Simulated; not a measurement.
# Changed inputs in constrained RPA: ReSe2 (1H sheet), part 2 of 2

Wanted: the sensitivity and cost of U and J for ReSe2 (1H sheet).

Constrained RPA on LDA, plane waves, PAW.

So far. Step 3 (Changed: 3×3×1 mesh): On the Re d shell, screening brings the on-site interaction from 13.1 eV down to U = 5.74 eV. Step 4 (Changed: accuracy high): On the Re d shell, screening brings the on-site interaction from 12.9 eV down to U = 5.79 eV.

## (5) Changed: smooth pair densities

File input.yaml:

```yaml
crystal:
  lattice:
    - [-2.93647998, 1.69537751, 0.0]
    - [0.0, -3.39075502, 0.0]
    - [0.0, 0.0, 30.62976044]
  atoms:
    - { symbol: Re, position: [0.0, 0.0, 0.3113549128] }
    - { symbol: Se, position: [0.3333333333, 0.6666666667, 0.3611248547] }
    - { symbol: Se, position: [0.3333333333, 0.6666666667, 0.2615849709] }
  periodic: [true, true, false]
kpoints:
  mp_grid: { grid: [12, 12, 1] }
hamiltonian:
  xc: lda
scf:
  occupations: { method: gaussian, width: 0.08 }
  n_extra_bands: 19
  max_iter: 150
  lower_state_search: "off"
output:
  crpa:
    kmesh: [6, 6, 1]
    target_bands: [v8, c3]
    projections: [{ species: Re, l: d, shell: 5 }, { species: Se, l: p, shell: 4 }]
    pair_densities: pseudo
```

The run is started by

```console
dft run input.yaml --threads 4 --pin off --max-ram 14745MiB --backend cpu --events-out ev --progress --plain --runs-dir out
```

Numbers of over 12 decimals in the logs are rounded to 6 here.

Output:

```text
[...]
Crystal: 3 atoms, lattice volume = 304.977 Å³
Basis set: ecut = 420 eV, 5995 PW (Γ)
Bands: 43, of which v1, the nominal top of the filled ones, is band 24 counted from 1 (23 counted from 0)
Symmetry: 12 space group operations
[...]
k-points: 19 of 144 (time reversal used)
[...]
screened, sum over states alone: U = 6.1879 eV, U' = 5.1661 eV, J = 0.5272 eV
      bare: V = 11.1118 eV, V' = 9.8793 eV, J = 0.6358 eV
    Site 2, 4P, 3 of 3 p orbitals (Wannier functions 9, 10, 11; wannier90's mr 1, 2, 3):
      screened: U = 5.7641 eV, U' = 4.9346 eV, J = 0.4271 eV
      screened, to within: U = 1.1e-2 eV, U' = 1.1e-2 eV, J = 4.6e-4 eV
      screened, sum over states alone: U = 6.1879 eV, U' = 5.1661 eV, J = 0.5272 eV
      bare: V = 11.1118 eV, V' = 9.8793 eV, J = 0.6358 eV
[...]
[key lines of the parts left out:]
SCF converged after 7 iterations
Free energy (F): -21374.325702 eV
Fermi energy:    -3.907614 eV
```

Wall time 13 min (4 threads of Arm Neoverse V1, shared host); peak memory 2.2 GiB; 49 min of CPU time.

Numbers from this step:

```
U                                                 : 5.814 eV
U prime (inter-orbital)                           : 5.069 eV
J                                                 : 0.3900 eV
bare V                                            : 12.95 eV
bare J                                            : 0.5070 eV
stated bound on U                                 : 0.005907 eV
U over bare V                                     : 0.4490
electrons in the window                           : 15.00
head of the constrained inverse dielectric matrix : 0.7873
least eigenvalue of the projection's overlap      : 0.6564
target functions                                  : 11
bands in the sums                                 : 54
width of the target bands                         : 10.67 eV
weight of the projected orbitals in the window    : 0.9317
```

On the Re d shell, screening brings the on-site interaction from 12.9 eV down to U = 5.81 eV.

## (6) Changed: a keyword of another program

input.yaml: that of step 5 with these lines changed.

```diff
@@ -24,2 +24,2 @@
     projections: [{ species: Re, l: d, shell: 5 }, { species: Se, l: p, shell: 4 }]
-    pair_densities: pseudo
+    NCRPA_BANDS: 1
```

Output:

```text
Error: YAML parse error: error: line 25 column 5: unknown field `NCRPA_BANDS`, expected one of accuracy, bounded_pairs, pair_densities, n_empty_bands, n_guard_bands, ecut_chi, kmesh, target_bands, projections
  --> <input>:25:5
   |
23 |     target_bands: [v8, c3]
24 |     projections: [{ species: Re, l: d, shell: 5 }, { species: Se, l: …
25 |     NCRPA_BANDS: 1
   |     ^ unknown field `NCRPA_BANDS`, expected one of accuracy, bounded_pairs, pair_densities, n_empty_bands, n_guard_bands, ecut_chi, kmesh, target_bands, projections
```

The job ended after 0.03 s (4 threads; peak memory 0.023 GiB).

The program refused the input before any cycle.

The program's message: “Error: YAML parse error: error: line 25 column 5: unknown field `NCRPA_BANDS`, expected one of accuracy, bounded_pairs, pair_densities, n_empty_bands, n_guard_bands, ecut_chi, kmesh, target_bands, pro …”

The fault put into this input: a keyword of another program.

## (7) Changed: strain +3%

The cell differs from the one that the last finished run ended in (a 3.391 → 3.492 Å, b 3.391 → 3.492 Å).

input.yaml, the sections that differ from step 6:

```yaml
crystal:
  lattice:
    - [-3.0245743794, 1.7462388353, 0.0]
    - [0.0, -3.4924776706, 0.0]
    - [0.0, 0.0, 30.62976044]
  atoms:
    - { symbol: Re, position: [0.0, 0.0, 0.3113549128] }
    - { symbol: Se, position: [0.3333333333, 0.6666666667, 0.3611248547] }
    - { symbol: Se, position: [0.3333333333, 0.6666666667, 0.2615849709] }
  periodic: [true, true, false]
output:
  crpa:
    kmesh: [6, 6, 1]
    target_bands: [v8, c3]
    projections: [{ species: Re, l: d, shell: 5 }, { species: Se, l: p, shell: 4 }]
  local_orbitals:
    kmesh: [12, 12, 1]
    orbitals: [{ species: Re, l: d, shell: 5 }, { species: Se, l: p, shell: 4 }]
    window: { bands: [v8, c3] }
    seedname: lo
# kpoints, hamiltonian, scf: as in step 6
```

Output:

```text
[...]
Crystal: 3 atoms, lattice volume = 323.550 Å³
Basis set: ecut = 420 eV, 6301 PW (Γ)
Bands: 43, of which v1, the nominal top of the filled ones, is band 24 counted from 1 (23 counted from 0)
Symmetry: 12 space group operations
[...]
k-points: 19 of 144 (time reversal used)
[...]
screened: U = 5.7847 eV, U' = 4.9703 eV, J = 0.4176 eV
      screened, to within: U = 1.7e-2 eV, U' = 1.7e-2 eV, J = 9.2e-4 eV
      bare: V = 11.0625 eV, V' = 9.8373 eV, J = 0.6291 eV
    Site 2, 4P, 3 of 3 p orbitals (Wannier functions 9, 10, 11; wannier90's mr 1, 2, 3):
      screened: U = 5.7847 eV, U' = 4.9703 eV, J = 0.4176 eV
      screened, to within: U = 1.7e-2 eV, U' = 1.7e-2 eV, J = 9.2e-4 eV
      bare: V = 11.0625 eV, V' = 9.8373 eV, J = 0.6291 eV
[...]
[key lines of the parts left out:]
SCF converged after 8 iterations
Free energy (F): -21374.218947 eV
Fermi energy:    -4.179596 eV
```

The job ended after 18 min (4 threads; peak memory 2.4 GiB; 69 min of CPU time).

This step gave:

- U: 5.938 eV
- U prime (inter-orbital): 5.202 eV
- J: 0.3842 eV
- bare V: 13.05 eV
- bare J: 0.5114 eV
- stated bound on U: 0.01655 eV
- U over bare V: 0.4550
- electrons in the window: 15.00
- head of the constrained inverse dielectric matrix: 0.7981
- least eigenvalue of the projection's overlap: 0.6587
- target functions: 11
- bands in the sums: 54
- r.m.s. miss of the model bands: 7.37e-4 eV
- width of the target bands: 10.00 eV
- weight of the projected orbitals in the window: 0.9351

On the Re d shell, screening brings the on-site interaction from 13.1 eV down to U = 5.94 eV.

## (8) Side by side

Times are wall times on 4 threads of Arm Neoverse V1, shared host, good to a factor of about two.

| run | bare V (eV) | U (eV) | J (eV) | bound on U (eV) | width (eV) | time |
| --- | --- | --- | --- | --- | --- | --- |
| target window | 12.95 | 5.791 | 0.379 | 0.0159 | 10.67 | 15 min |
| 3×3×1 mesh | 13.06 | 5.737 | 0.378 | 0.0181 | 10.67 | 2.6 min |
| accuracy high | 12.95 | 5.792 | 0.379 | 0.0015 | 10.67 | 23 min |
| smooth pair densities | 12.95 | 5.814 | 0.390 | 0.0059 | 10.67 | 13 min |
| strain +3% | 13.05 | 5.938 | 0.384 | 0.0166 | 10.00 | 18 min |

## (9) Summary of results

| Quantity | Value |
| --- | --- |
| target window | U 5.79 eV, J 0.38 eV |
| 3×3×1 mesh | U 5.74 eV, J 0.38 eV |
| accuracy high | U 5.79 eV, J 0.38 eV |
| smooth pair densities | U 5.81 eV, J 0.39 eV |
| strain +3% | U 5.94 eV, J 0.38 eV |

In words: 3×3×1 mesh moves U by −0.05 eV at 0.17 times the time. Accuracy high moves U by +0.001 eV (within the solver's bounds, for the mean over orbitals). Smooth pair densities moves U by +0.02 eV. Strain +3% moves U by +0.15 eV. The printed bound covers the solver alone, not the mesh, and no denser mesh than the base was run. The parent state is non-magnetic and the interaction static (zero frequency); U depends on the window and the orbitals, so it belongs to this model alone. Spin-orbit coupling, which is strong for atoms this heavy, is left out. A window that holds the anion p bands defines a model with explicit ligands; its U belongs to that model and is not the U of DFT+U.

[Paths, hosts, dates, memory and timing lines, banners, echoed tables and standing remarks are left out of the program output.]

[Logs are printed without paths, hosts, clocks, repeated set-up lines and the standing remarks that a program may print on its own settings, such as how far it seeks lower states.]

[Runs of the session that timed out or met a known fault of the program may be left out.]

[Hosts, paths, dates, database ids (printed as entryN), source tags and the programs' standing remarks are cut or masked in the printed files.]
